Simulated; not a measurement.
**TiN/Be2C/Au: current against voltage**

Wanted: I(V) for TiN/Be2C/Au. The lower electrode is TiN rock salt(111), the upper one Au fcc(111); the barrier is Be2C fluorite(111) (whole trilayers). In the first transport cell, after relaxation, the nearest pair of electrode and barrier is Ti–Be at 2.49 Å, at a slant, at the lower face and Au–Be at 2.46 Å, along the normal, at the upper one. All share a net of side 3.062 Å, which strains the lower electrode by +1.9 %, the upper one by +4.1 % and the barrier by +0.0 %, against typed lattice constants near PBE's. The first steps treat the bulk electrodes alone.

Main program and level: unnamed code; PBE DFT, plane waves, PAW files, in the first sound run; inputs show where later runs differ.

## 1. The starting structure

The structure is trigonal, space group R-3m (No. 166). The conventional cell has a = 3.062 Å, b = 3.062 Å, c = 6.999 Å, α = 90.00°, β = 90.00°, γ = 120.00°. Nearest to Au lie 12 Au at 2.93 to 3.06 Å.

## 2. The strained electrode

The electrode is held to the junction's net and relaxed along the normal; its spacing is used for the ideal lead layers.

Contents of input.yaml:

```yaml
crystal:
  lattice:
    - [3.062, 0.0, 0.0]
    - [-1.531, 2.6517697864, 0.0]
    - [0.0, 0.0, 6.9988269964]
  atoms:
    - { symbol: Au, position: [0.0, 0.0, 0.0] }
    - { symbol: Au, position: [0.3333333333, 0.6666666667, 0.3333333333] }
    - { symbol: Au, position: [0.6666666667, 0.3333333333, 0.6666666667] }
kpoints:
  mp_grid: { grid: [12, 12, 4] }
scf:
  occupations: { method: fermi_dirac, width: 0.1 }
  max_iter: 150
hamiltonian:
  xc: pbe
relax:
  f_tol: 0.01
  max_steps: 40
  cell: { fix: [a, b, angles] }
```

Run with:

```sh
dft run input.yaml --threads 4 --pin off --max-ram 16384MiB --backend cpu --events-out ev --progress --plain --runs-dir out
```

Numbers of over 12 decimals in the logs are rounded to 6 here.

What it wrote:

```text
Engine: dft, aarch64-unknown-linux-gnu
Pseudopotentials: kind: paw
Pseudopotential: Au, paw, valence charge 19, recommended cutoff 420 eV (normal), Au.paw
Functional definition: PBE
  parameter kappa = 0.804
  parameter beta = 0.066725
  exchange = pbe_x(kappa = kappa, mu = beta*pi^2/3)
  correlation = pbe_c(beta = beta)
Crystal: 3 atoms, lattice volume = 56.829 Å³
Basis set: ecut = 420 eV, 1115 PW (Γ), exchange–correlation on 48×48×96 points (8 copies of the dense FFT grid, shifted against one another)
Bands: 35, of which v1, the nominal top of the filled ones, is band 29 counted from 1 (28 counted from 0)
Symmetry: 36 space group operations
Space group: R-3m (ITA 166), of the structure as read, at distance tolerance 3.8e-5 Å
k-points: 69 of 576
Non-local potential: Au, projectors of the file, l = 0: 3, l = 1: 2, l = 2: 2, l = 3: 1
PAW form: soft (Blöchl's): semilocal exchange-correlation on the pseudo side does not see the compensation charge
PAW one-centre angular grid: Au, 590 points (default); XC on 64 Gauss nodes
Initial density: superposition of atomic densities (neutral atoms: chi_scale 0, normalization atom), corrected by the library's trained network
Initial wavefunctions: pseudopotential atomic-orbital guess
Functional: x = pbe(κ = 0.804, μ = 0.219515), c = pbe(β = 0.066725)
SCF iter   1: F=—  HF=-39447.925057 eV  |F-HF|=—  |Δ(HF+E_count)|=         —  Δρ=1.46e-3  dr2=2.76e-4  ethr=1.77e-3  ⟨swp⟩=5.7  Hψ=8301  notcnv=0  defer=16
preconditioner: auto → Kerker (q_TF=auto, 2.730 Å⁻¹)  [metal: Δε(μ)=0.042 eV  Ē_g=10.485 eV  σ=0.100 eV  W_gap=0.10  n_scr=24 (ndim 8)  ℏωp=28.3 eV  f_vac=0.000  D(μ)=0.90/eV (n_scr^D=2)]
SCF iter   2: F=—  HF=-39447.927186 eV  |F-HF|=—  |Δ(HF+E_count)|=   2.13e-3  Δρ=8.05e-4  dr2=7.86e-5  ethr=4.85e-7  ⟨swp⟩=2.8  Hψ=5272  notcnv=0  defer=19
SCF iter   3: F=—  HF=-39447.927376 eV  |F-HF|=—  |Δ(HF+E_count)|=   1.90e-4  Δρ=9.87e-5  dr2=2.46e-6  ethr=1.38e-7  ⟨swp⟩=2.0  Hψ=3494  notcnv=0  defer=19
SCF iter   4: F=—  HF=-39447.927379 eV  |F-HF|=—  |Δ(HF+E_count)|=   3.01e-6  Δρ=2.48e-5  dr2=2.25e-7  ethr=4.31e-9  ⟨swp⟩=2.0  Hψ=3491  notcnv=0  defer=19
iter 5 did not close the SCF: its close was put off for the readings that it lacked (scf_convergence_deferred on its scf_iter line)
SCF iter   5: F=-39447.927380 eV  HF=-39447.927380 eV  |F-HF|=5.30e-9  |Δ(HF+E_count)|=   4.95e-8  Δρ=5.68e-6  dr2=1.46e-8  ethr=3.95e-10  ⟨swp⟩=1.0  Hψ=2346  notcnv=0  defer=19
SCF iter   6: F=-39447.927380 eV  HF=-39447.927380 eV  |F-HF|=5.09e-10  |Δ(HF+E_count)|=   5.62e-9  Δρ=1.15e-6  dr2=4.60e-10  ethr=2.56e-11  ⟨swp⟩=1.4  Hψ=6210  notcnv=0
SCF 1 converged in 6 iterations: F = -39447.927380 eV  dr2 = 4.60e-10
  greatest PAW one-centre occupation: 1.000 electrons in one spin orbital (limit 2), on the Au atom at site 2 (counted from 0), in its partial waves of l = 0
relax step   1: F+E_penalty+E_count = -39447.92737955 eV  Δ(F+E_penalty+E_count) = +0.000e0 eV  max|allowed force component| = 1.551e-26 eV/Å  Δτ_max = 0.0000 Å  P = -5.759 GPa  Ω = 56.829 Å³  fix = [a, b, alpha, beta, gamma]  reactions: a -6.038, b -6.038 GPa  (6 SCF iters, dr2 threshold 1.00e-7 eV, accepted)
Crystal: 3 atoms, lattice volume = 54.294 Å³
Basis set: ecut = 420 eV, 1043 PW (Γ), exchange–correlation on 48×48×96 points (8 copies of the dense FFT grid, shifted against one another)
Initial density: handed on by an earlier stage of this run
Initial wavefunctions: those handed on with the density
iter 1 solved again at ethr=1.62e-5 eV; its pass at ethr=3.10e-3 eV (dr2=9.26e-3 eV) is discarded
SCF iter   1: F=—  HF=-39447.948761 eV  |F-HF|=—  |Δ(HF+E_count)|=         —  Δρ=4.58e-3  dr2=7.92e-3  ethr=1.62e-5  ⟨swp⟩=2.3  Hψ=12205  notcnv=0
preconditioner: auto → Kerker (q_TF=auto, 2.750 Å⁻¹)  [metal: Δε(μ)=0.118 eV  Ē_g=10.830 eV  σ=0.100 eV  W_gap=0.27  n_scr=22 (ndim 8)  ℏωp=28.9 eV  f_vac=0.000  D(μ)=0.60/eV (n_scr^D=2)]
SCF iter   2: F=—  HF=-39447.947131 eV  |F-HF|=—  |Δ(HF+E_count)|=   1.63e-3  Δρ=2.41e-3  dr2=1.88e-3  ethr=1.39e-5  ⟨swp⟩=1.9  Hψ=3370  notcnv=0
SCF iter   3: F=—  HF=-39447.946754 eV  |F-HF|=—  |Δ(HF+E_count)|=   3.77e-4  Δρ=4.31e-4  dr2=4.90e-5  ethr=3.30e-6  ⟨swp⟩=2.1  Hψ=3229  notcnv=0
SCF iter   4: F=—  HF=-39447.946775 eV  |F-HF|=—  |Δ(HF+E_count)|=   2.08e-5  Δρ=7.38e-5  dr2=1.41e-6  ethr=8.59e-8  ⟨swp⟩=2.5  Hψ=4148  notcnv=0
SCF iter   5: F=-39447.946775 eV  HF=-39447.946775 eV  |F-HF|=3.35e-8  |Δ(HF+E_count)|=   7.79e-7  Δρ=1.59e-5  dr2=1.54e-7  ethr=5.26e-10  ⟨swp⟩=4.0  Hψ=7758  notcnv=0
SCF 2 converged in 5 iterations: F = -39447.946775 eV  dr2 = 1.54e-7
relax step   2: F+E_penalty+E_count = -39447.94677540 eV  Δ(F+E_penalty+E_count) = -1.940e-2 eV  max|allowed force component| = 5.011e-28 eV/Å  Δτ_max = 0.0000 Å  P = +0.681 GPa  Ω = 54.294 Å³  energy of the carried Pulay correction = +8.009e-4 eV  fix = [a, b, alpha, beta, gamma]  reactions: a -0.776, b -0.776 GPa  (5 SCF iters, dr2 threshold 3.00e-7 eV, accepted)
Crystal: 3 atoms, lattice volume = 55.330 Å³
Basis set: ecut = 420 eV, 1103 PW (Γ), exchange–correlation on 48×48×96 points (8 copies of the dense FFT grid, shifted against one another)
iter 1 solved again at ethr=1.45e-6 eV; its pass at ethr=3.10e-3 eV (dr2=8.29e-4 eV) is discarded
SCF iter   1: F=—  HF=-39447.956203 eV  |F-HF|=—  |Δ(HF+E_count)|=         —  Δρ=1.85e-3  dr2=1.29e-3  ethr=1.45e-6  ⟨swp⟩=2.0  Hψ=12059  notcnv=0
eigensolver tolerance schedule calibrated: the retry pair's looser diagonalisation under-reported the residual by θ = 0.36 (0.11/decade); ethr = c·dr2/N_el runs at the constant in force after the calibration composes with the one it found (an armed cap, an earlier calibration), c = 8.8e-2
preconditioner: auto → Kerker (q_TF=auto, 2.742 Å⁻¹)  [metal: Δε(μ)=0.153 eV  Ē_g=10.722 eV  σ=0.100 eV  W_gap=0.34  n_scr=22 (ndim 8)  ℏωp=28.7 eV  f_vac=0.000  D(μ)=0.69/eV (n_scr^D=2)]
SCF iter   2: F=—  HF=-39447.955954 eV  |F-HF|=—  |Δ(HF+E_count)|=   2.49e-4  Δρ=9.81e-4  dr2=3.09e-4  ethr=1.45e-6  ⟨swp⟩=2.4  Hψ=3481  notcnv=0
SCF iter   3: F=—  HF=-39447.955897 eV  |F-HF|=—  |Δ(HF+E_count)|=   5.72e-5  Δρ=1.72e-4  dr2=8.11e-6  ethr=4.77e-7  ⟨swp⟩=2.1  Hψ=3317  notcnv=0
SCF iter   4: F=-39447.955902 eV  HF=-39447.955902 eV  |F-HF|=1.22e-7  |Δ(HF+E_count)|=   5.11e-6  Δρ=2.99e-5  dr2=2.16e-7  ethr=4.62e-10  ⟨swp⟩=3.0  Hψ=9976  notcnv=0
SCF 3 converged in 4 iterations: F = -39447.955902 eV  dr2 = 2.16e-7
relax step   3: F+E_penalty+E_count = -39447.95590221 eV  Δ(F+E_penalty+E_count) = -9.127e-3 eV  max|allowed force component| = 2.290e-26 eV/Å  Δτ_max = 0.0000 Å  P = -2.282 GPa  Ω = 55.330 Å³  energy of the carried Pulay correction = +4.694e-4 eV  fix = [a, b, alpha, beta, gamma]  reactions: a -3.150, b -3.150 GPa  (4 SCF iters, dr2 threshold 3.00e-7 eV, accepted)
[...]
relax step   4: F+E_penalty+E_count = -39447.95619598 eV  Δ(F+E_penalty+E_count) = -2.938e-4 eV  max|allowed force component| = 8.647e-27 eV/Å  Δτ_max = 0.0000 Å  P = -1.920 GPa  Ω = 55.194 Å³  energy of the carried Pulay correction = +5.127e-4 eV  fix = [a, b, alpha, beta, gamma]  reactions: a -2.859, b -2.859 GPa  (3 SCF iters, dr2 threshold 3.00e-7 eV, accepted)
Initial wavefunctions: pseudopotential atomic-orbital guess (no wavefunctions were taken with the density)
iter 1 solved again at ethr=5.21e-9 eV; its pass at ethr=3.10e-3 eV (dr2=2.97e-6 eV) is discarded
SCF iter   1: F=—  HF=-39447.955657 eV  |F-HF|=—  |Δ(HF+E_count)|=         —  Δρ=9.23e-5  dr2=9.51e-7  ethr=5.21e-9  ⟨swp⟩=4.6  Hψ=16318  notcnv=0
preconditioner: auto → Kerker (q_TF=auto, 2.743 Å⁻¹)  [metal: Δε(μ)=0.165 eV  Ē_g=10.735 eV  σ=0.100 eV  W_gap=0.36  n_scr=22 (ndim 8)  ℏωp=28.7 eV  f_vac=0.000  D(μ)=0.67/eV (n_scr^D=2)]
SCF iter   2: F=—  HF=-39447.955659 eV  |F-HF|=—  |Δ(HF+E_count)|=   1.42e-6  Δρ=4.77e-5  dr2=2.59e-7  ethr=1.67e-9  ⟨swp⟩=2.0  Hψ=4347  notcnv=0
SCF iter   3: F=—  HF=-39447.955659 eV  |F-HF|=—  |Δ(HF+E_count)|=   1.25e-7  Δρ=3.91e-6  dr2=2.50e-9  ethr=4.54e-10  ⟨swp⟩=2.0  Hψ=4185  notcnv=0
SCF iter   4: F=—  HF=-39447.955659 eV  |F-HF|=—  |Δ(HF+E_count)|=   2.99e-9  Δρ=9.61e-7  dr2=2.07e-10  ethr=4.39e-12  ⟨swp⟩=2.0  Hψ=4386  notcnv=0
SCF iter   5: F=-39447.955659 eV  HF=-39447.955659 eV  |F-HF|=7.28e-12  |Δ(HF+E_count)|=  1.60e-10  Δρ=1.38e-7  dr2=1.09e-11  ethr=1.00e-12  ⟨swp⟩=5.0  Hψ=9791  notcnv=0
SCF 5 converged in 5 iterations: F = -39447.955659 eV  dr2 = 1.09e-11
relax step   5: F+E_penalty+E_count = -39447.95565902 eV  Δ(F+E_penalty+E_count) = +5.370e-4 eV  max|allowed force component| = 6.141e-29 eV/Å  Δτ_max = 0.0000 Å  P = -1.917 GPa  Ω = 55.194 Å³  fix = [a, b, alpha, beta, gamma]  reactions: a -2.855, b -2.855 GPa  stress off target by 3.99e-2 GPa on what of the cell is left free  SCF on the basis re-selected at this cell (its energy is not comparable with the rows above)  (5 SCF iters)
basis re-selected at this cell: Δ(F+E_penalty+E_count) = +5.370e-4 eV, ΔP = +0.004 GPa vs the last step (what re-selecting the basis moved, of the pressure what is left beyond the Pulay correction that the steps carried, after the strain that the cell walked since its last selection, with what the two solves' SCF thresholds leave and, on support functions, any second-order correction that the steps lacked; it is no m [...]
SCF converged after 5 iterations
Free energy (F): -39447.955659 eV
Harris-Foulkes:  -39447.955659 eV  (|F-HF|=7.28e-12)
Internal energy: -39447.932566 eV  (E = F + TS)
E sigma→0 (E₀):  -39447.944113 eV
Entropy (-TS):   -0.023093 eV (-7.698 meV/atom)
Fermi energy:    18.579228 eV
--- Per-component energies (eV) ---
  E_band       = -719.502495
  E_kinetic    = 1811.583020
  E_local      = -5472.008353  (includes V_loc(G=0)·N_el)
  E_nonlocal   = 223.101103
  E_hartree    = 2313.186407
  E_xc         = -682.524675
  E_vxc        = -823.626472  (∫ρ·V_xc dr)
  E_paw        = -29120.270786  (= ΣΔE_a)
  E_vpaw       = -1084.929136  (= ΣTr[D̂ρ^β])
  E_aug_tail   = 0.004294  (compensation charges beyond the density's cutoff)
  E_ewald      = -8521.003576
  E_smearing   = -0.023093  (= −TS)
  E_closure    = -0.000000  (closes the sum)
  Σ components = -39447.955659   (vs F -39447.955659, Δ=0.00e0)
--- Forces (eV/Å), atoms counted from 1 ---
  atom   1  Au     0.00000000     0.00000000     0.00000000
  atom   2  Au    -0.00000000     0.00000000     0.00000000
  atom   3  Au     0.00000000     0.00000000    -0.00000000
  max |Σ_I F_I| component: 1.52e-28 eV/Å
--- Stress (GPa, compression-positive) ---
       -2.855034      -0.000000       0.000000
       -0.000000      -2.855034      -0.000000
        0.000000      -0.000000      -0.039907
  P = ⅓ Tr σ = -1.9167 GPa (-19.167 kbar)
--- Relaxed structure (4 steps of the walk, 4 accepted, 1 SCFs on fresh bases) ---
  F+E_penalty+E_count = -39447.95565902 eV   max|allowed force component| = 6.141e-29 eV/Å   (the final SCF, on the basis selected at the relaxed cell)
  cell:  # Å, volume = 55.1940 Å³
    - [3.062000, 0, 0]
    - [-1.531000, 2.651770, 0]
    - [0, 0, 6.797527]
  atoms:
    - { symbol: Au, position: [0, 0, 0] }
    - { symbol: Au, position: [0.333333, 0.666667, 0.333333] }
    - { symbol: Au, position: [0.666667, 0.333333, 0.666667] }
```

It took 6.3 s on 4 threads of Arm Neoverse V1, shared host; peak memory 0.4 GiB.

Relaxation path:

| step | energy less that of the first step (eV) | largest force component (eV/Å) | pressure (GPa) | volume (Å³) |
| --- | --- | --- | --- | --- |
| 1 | 0.0000 | 0.0000 | -5.76 | 56.83 |
| 2 | -0.0194 | 0.0000 | 0.68 | 54.29 |
| 3 | -0.0285 | 0.0000 | -2.28 | 55.33 |
| 4 | -0.0288 | 0.0000 | -1.92 | 55.19 |
| 5* | -0.0283 | 0.0000 | -1.92 | 55.19 |

Relaxation steps marked * repeat the geometry before them on a plane-wave basis chosen anew for their cell, so energy and pressure can jump there.

Forces are held to the 36 operations that the run works with; a distortion that breaks them can't arise in this run.

| conventional cell, symmetrised | before | after | change |
| --- | --- | --- | --- |
| a (Å) | 3.062 | 3.062 | +0.0 % |
| b (Å) | 3.062 | 3.062 | +0.0 % |
| c (Å) | 6.999 | 6.798 | -2.9 % |
| volume (Å³/atom) | 18.94 | 18.40 | -2.9 % |

The relaxed structure:

```cif
data_structure
_symmetry_space_group_name_H-M 'P 1'
_symmetry_Int_Tables_number 1
_cell_length_a 3.0620
_cell_length_b 3.0620
_cell_length_c 6.7975
_cell_angle_alpha 90.000
_cell_angle_beta 90.000
_cell_angle_gamma 120.000
_cell_volume 55.19
loop_
_atom_site_label
_atom_site_type_symbol
_atom_site_fract_x
_atom_site_fract_y
_atom_site_fract_z
_atom_site_occupancy
Au1 Au 0.00000 0.00000 0.00000 1
Au2 Au 0.33333 0.66667 0.33333 1
Au3 Au 0.66667 0.33333 0.66667 1
```

Numbers from this step:

```
free energy  : -39447.9557 eV
Fermi energy : 18.58 eV
pressure     : -1.917 GPa
```

(Continued in part 2 of 4.)

[Logs are printed without paths, hosts, clocks, repeated set-up lines and the standing remarks that a program may print on its own settings, such as how far it seeks lower states.]

[Hosts, paths, dates, database ids (printed as entryN), source tags and the programs' standing remarks are cut or masked in the printed files.]
